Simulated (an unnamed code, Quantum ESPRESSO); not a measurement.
# Pt: work function by face, part 4 of 6

Which face of Pt holds its electrons most tightly, and does packing explain the order?

Quantum ESPRESSO 7.5; plane-wave DFT, PBE, GBRV ultrasoft pseudopotentials; geometry and cross-check by the unnamed code with PAW datasets.

So far. Step 7 (Relaxation with the unnamed code of (100)): The relaxation lowers the energy by 5 meV an atom. Held were the atoms numbered 3; the forces quoted are those on the free ones. Step 11 (Potential by pp.x of (100)): On (100) the work function under PBEsol lies +0.13 eV from PBE's.

## Step 12: Relaxation with the unnamed code of (110)

Level of this step: plane-wave DFT, PBE, unnamed-code PAW (unnamed code).

System of this step: Pt(110), 7 layers. The cell holds 7 atoms: 7 Pt. Its edges and angles: a = 3.920 Å, b = 2.772 Å, c = 24.316 Å, α = 90.0°, β = 90.0°, γ = 90.0°. It derives from Pt. Vacuum lies along c.

File input.yaml:

```yaml
crystal:
  lattice:
    - [3.92, 0.0, 0.0]
    - [0.0, 2.7718585823, 0.0]
    - [0.0, 0.0, 24.3155757468]
  atoms:
    - { symbol: Pt, position: [0.0, 0.0, 0.3290072209] }
    - { symbol: Pt, position: [0.5, 0.5, 0.3860048139] }
    - { symbol: Pt, position: [0.0, 0.0, 0.443002407] }
    - { symbol: Pt, position: [0.5, 0.5, 0.5] }
    - { symbol: Pt, position: [0.0, 0.0, 0.556997593] }
    - { symbol: Pt, position: [0.5, 0.5, 0.6139951861] }
    - { symbol: Pt, position: [0.0, 0.0, 0.6709927791] }
kpoints:
  mp_grid: { grid: [8, 12, 1] }
hamiltonian:
  xc: pbe
scf:
  occupations: { method: fermi_dirac, width: 0.1 }
  convergence: { dr2_threshold: 1.0e-08 }
efield:
  axis: 3
  dipole_correction: true
  ramp_position: 0.97
  ramp_width: 0.04
relax:
  f_tol: 0.01
  constraints: [{ sites: [2, 3, 4] }]
output:
  write_potential: true
  write_density: true
  volumetric_format: npy
```

Started as:

```bash
dft run input.yaml --threads 4 --pin off --max-ram 8192MiB --backend cpu --events-out ev --progress --plain --runs-dir out
```

Numbers of over 12 decimals in the logs are rounded to 6 here.

Output:

```text
[...]
Crystal: 7 atoms, lattice volume = 264.205 Å³
Basis set: ecut = 420 eV, 5161 PW (Γ), exchange–correlation on 54×40×360 points (8 copies of the dense FFT grid, shifted against one another)
Bands: 76, of which v1, the nominal top of the filled ones, is band 63 counted from 1 (62 counted from 0)
Symmetry: 4 space group operations
k-points: 35 of 96
[...]
SCF iter   1: F=—  HF=-87658.708986 eV  |F-HF|=—  |Δ(HF+E_count)|=         —  Δρ=1.40e-2  dr2=4.81e0  ethr=1.77e-3  p=0.000 e·Å  D=5.59e-5 V/Å  ΔV_dip=-0.00 eV  dr2_dipole=5.94e-6  V_vac-E_F(+/−)=4.90/4.90 eV  ⟨swp⟩=7.6  Hψ=11228  notcnv=0  defer=38
[...]
SCF iter  11: F=-87658.595854 eV  HF=-87658.595854 eV  |F-HF|=2.92e-9  |Δ(HF+E_count)|=   9.33e-9  Δρ=7.30e-7  dr2=4.53e-9  ethr=7.94e-12  p=0.000 e·Å  D=6.40e-7 V/Å  ΔV_dip=-0.00 eV  dr2_dipole=3.61e-11  V_vac-E_F(+/−)=5.24/5.24 eV  ⟨swp⟩=9.1  Hψ=17296  notcnv=0
SCF 1 converged in 11 iterations: F = -87658.595854 eV  dr2 = 4.53e-9
[...]
relax step   1: F+E_penalty+E_count = -87658.59585357 eV  Δ(F+E_penalty+E_count) = +0.000e0 eV  max|allowed force component| = 1.166e0 eV/Å  Δτ_max = 0.0000 Å  (11 SCF iters, accepted)
[...]
SCF iter  10: F=-87658.751578 eV  HF=-87658.751578 eV  |F-HF|=4.42e-9  |Δ(HF+E_count)|=   3.20e-8  Δρ=1.44e-6  dr2=9.38e-9  ethr=7.94e-12  p=0.000 e·Å  D=1.07e-6 V/Å  ΔV_dip=-0.00 eV  dr2_dipole=7.65e-10  V_vac-E_F(+/−)=5.28/5.28 eV  ⟨swp⟩=10.8  Hψ=19392  notcnv=0
SCF 2 converged in 10 iterations: F = -87658.751578 eV  dr2 = 9.38e-9
[...]
relax step   2: F+E_penalty+E_count = -87658.75157796 eV  Δ(F+E_penalty+E_count) = -1.557e-1 eV  max|allowed force component| = 2.727e-1 eV/Å  Δτ_max = 0.1949 Å  (10 SCF iters, accepted)
SCF iter   1: F=—  HF=-87658.767982 eV  |F-HF|=—  |Δ(HF+E_count)|=         —  Δρ=3.18e-3  dr2=7.16e-2  ethr=5.10e-4  p=0.000 e·Å  D=3.19e-7 V/Å  ΔV_dip=-0.00 eV  dr2_dipole=4.47e-10  V_vac-E_F(+/−)=5.28/5.28 eV  ⟨swp⟩=3.7  Hψ=5144  notcnv=0  defer=88
[...]
SCF iter   9: F=-87658.765043 eV  HF=-87658.765043 eV  |F-HF|=3.94e-9  |Δ(HF+E_count)|=   4.13e-8  Δρ=1.06e-6  dr2=4.36e-9  ethr=7.94e-12  p=0.000 e·Å  D=5.76e-7 V/Å  ΔV_dip=-0.00 eV  dr2_dipole=1.23e-10  V_vac-E_F(+/−)=5.27/5.27 eV  ⟨swp⟩=8.7  Hψ=20013  notcnv=0
SCF 3 converged in 9 iterations: F = -87658.765043 eV  dr2 = 4.36e-9
relax step   3: F+E_penalty+E_count = -87658.76504277 eV  Δ(F+E_penalty+E_count) = -1.346e-2 eV  max|allowed force component| = 3.570e-2 eV/Å  Δτ_max = 0.0400 Å  (9 SCF iters, accepted)
SCF iter   1: F=—  HF=-87658.764946 eV  |F-HF|=—  |Δ(HF+E_count)|=         —  Δρ=5.59e-4  dr2=2.65e-3  ethr=1.20e-5  p=0.000 e·Å  D=5.15e-7 V/Å  ΔV_dip=-0.00 eV  dr2_dipole=2.10e-9  V_vac-E_F(+/−)=5.27/5.27 eV  ⟨swp⟩=2.1  Hψ=4811  notcnv=0  defer=88
[...]
SCF iter   8: F=-87658.765282 eV  HF=-87658.765282 eV  |F-HF|=6.43e-9  |Δ(HF+E_count)|=   6.01e-8  Δρ=7.51e-7  dr2=1.64e-9  ethr=7.94e-12  p=0.000 e·Å  D=7.17e-7 V/Å  ΔV_dip=-0.00 eV  dr2_dipole=1.45e-13  V_vac-E_F(+/−)=5.27/5.27 eV  ⟨swp⟩=8.4  Hψ=19222  notcnv=0
SCF 4 converged in 8 iterations: F = -87658.765282 eV  dr2 = 1.64e-9
relax step   4: F+E_penalty+E_count = -87658.76528225 eV  Δ(F+E_penalty+E_count) = -2.395e-4 eV  max|allowed force component| = 5.119e-3 eV/Å  Δτ_max = 0.0049 Å  (8 SCF iters, accepted)
[...]
the search or the solves at the SCF's close seem to have found levels that the self-consistency loop had missed (the run counts 1). By its estimate they hold under 1e-12 electrons; where the run keeps them, the occupations were computed again with them
[...]
SCF converged after 8 iterations
Free energy (F): -87658.765282 eV
[...]
Internal energy: -87658.356731 eV  (E = F + TS)
E sigma→0 (E₀):  -87658.561007 eV
Entropy (-TS):   -0.408551 eV (-58.364 meV/atom)
Fermi energy:    6.135368 eV
Dipole field:    D = 0.000000 V/Å  (p = 0.000000 e·Å, saw-weighted, corrected)
Work function:   Φ+ = 5.2728 eV   Φ− = 5.2728 eV
[...]
--- Forces (eV/Å), atoms counted from 1 ---
  atom   1  Pt     0.00000000     0.00000000     0.00511895
  atom   2  Pt     0.00000000    -0.00000000    -0.00156201
  atom   3  Pt     0.00000000    -0.00000000    -0.22680360
  atom   4  Pt     0.00000000    -0.00000000    -0.00000398
  atom   5  Pt     0.00000000     0.00000000     0.22679198
  atom   6  Pt     0.00000000     0.00000000     0.00156401
  atom   7  Pt     0.00000000    -0.00000000    -0.00510649
  max |Σ_I F_I| component: 1.14e-6 eV/Å
--- Band table (eV; the first three rows and the last of 35) ---
  k-point 0: bands = [... 59 lower, 5.3748, 5.5252, 5.8303, 5.8821, 5.9991, 6.2959, 6.4361, 6.6263, ... 9 higher]
  k-point 1: bands = [... 59 lower, 5.2630, 5.6451, 5.6465, 5.8608, 6.0285, 6.1986, 6.3846, 6.5823, ... 9 higher]
  k-point 2: bands = [... 59 lower, 5.1764, 5.6027, 5.6530, 5.6661, 5.8173, 6.4008, 6.6207, 6.6281, ... 9 higher]
  k-point 34: bands = [... 59 lower, 6.2194, 6.2760, 6.3244, 6.4538, 6.9876, 7.2512, 9.3199, 9.5478, ... 9 higher]
--- Relaxed structure (4 steps of the walk, 4 accepted, 0 SCFs on fresh bases) ---
  F+E_penalty+E_count = -87658.76528225 eV   max|allowed force component| = 5.119e-3 eV/Å
  atoms:
    - { symbol: Pt, position: [0.0, 2.416309029755114e-19, 0.329503] }
    - { symbol: Pt, position: [0.5, 0.500000, 0.379838] }
    - { symbol: Pt, position: [0.0, 0.0, 0.443002407] }
    - { symbol: Pt, position: [0.5, 0.500000, 0.5] }
    - { symbol: Pt, position: [0.0, 0.0, 0.556997593] }
    - { symbol: Pt, position: [0.5, 0.500000, 0.620162] }
    - { symbol: Pt, position: [0.0, -2.4167781450394997e-19, 0.670496] }
```

Run time: 66 s. Hardware: 4 threads of Arm Neoverse V2, shared host; peak memory 0.94 GiB; 4.3 min of CPU time.

Relaxation path:

```
step  energy less that of the first step (eV)  largest force component (eV/Å)
   1                                   0.0000                          1.1656
   2                                  -0.1557                          0.2727
   3                                  -0.1692                          0.0357
   4                                  -0.1694                          0.0051
```

The atoms that moved most (Å):

```
atom     dx     dy      dz  length
 Pt2  0.000  0.000  -0.150   0.150
 Pt6  0.000  0.000   0.150   0.150
 Pt7  0.000  0.000  -0.012   0.012
 Pt1  0.000  0.000   0.012   0.012
```

Final coordinates:

```cif
data_structure
_symmetry_space_group_name_H-M 'P 1'
_symmetry_Int_Tables_number 1
_cell_length_a 3.9200
_cell_length_b 2.7719
_cell_length_c 24.3156
_cell_angle_alpha 90.000
_cell_angle_beta 90.000
_cell_angle_gamma 90.000
_cell_volume 264.21
loop_
_atom_site_label
_atom_site_type_symbol
_atom_site_fract_x
_atom_site_fract_y
_atom_site_fract_z
_atom_site_occupancy
Pt1 Pt 0.00000 0.00000 0.32950 1
Pt2 Pt 0.50000 0.50000 0.37984 1
Pt3 Pt 0.00000 0.00000 0.44300 1
Pt4 Pt 0.50000 0.50000 0.50000 1
Pt5 Pt 0.00000 0.00000 0.55700 1
Pt6 Pt 0.50000 0.50000 0.62016 1
Pt7 Pt 0.00000 0.00000 0.67050 1
```

The relaxation lowers the energy by 24 meV an atom. Held were the atoms numbered 3, 4 and 5; the forces quoted are those on the free ones.

Read from the output:

| Item | Value |
| --- | --- |
| free energy | -87658.7653 eV |
| energy at zero smearing | -87658.5610 eV |
| smearing term TS | 0.4086 eV |
| Fermi energy | 6.135 eV |
| symmetry operations | 4 |
| work function of the upper face | 5.273 eV |
| work function of the lower face | 5.273 eV |
| dipole along the normal | 3.97e-7 e·Å |

(Part 4 of 6 ends here.)

[Logs are printed without paths, hosts, clocks, repeated set-up lines and the standing remarks that a program may print on its own settings, such as how far it seeks lower states.]

[Hosts, paths, dates, database ids (printed as entryN), source tags and the programs' standing remarks are cut or masked in the printed files.]

[Maps of the electrostatic potential energy from the unnamed code leave out the sawtooth potential of an applied field or a dipole correction, so their vacuum need not be flat; planar profiles and work functions include it.]
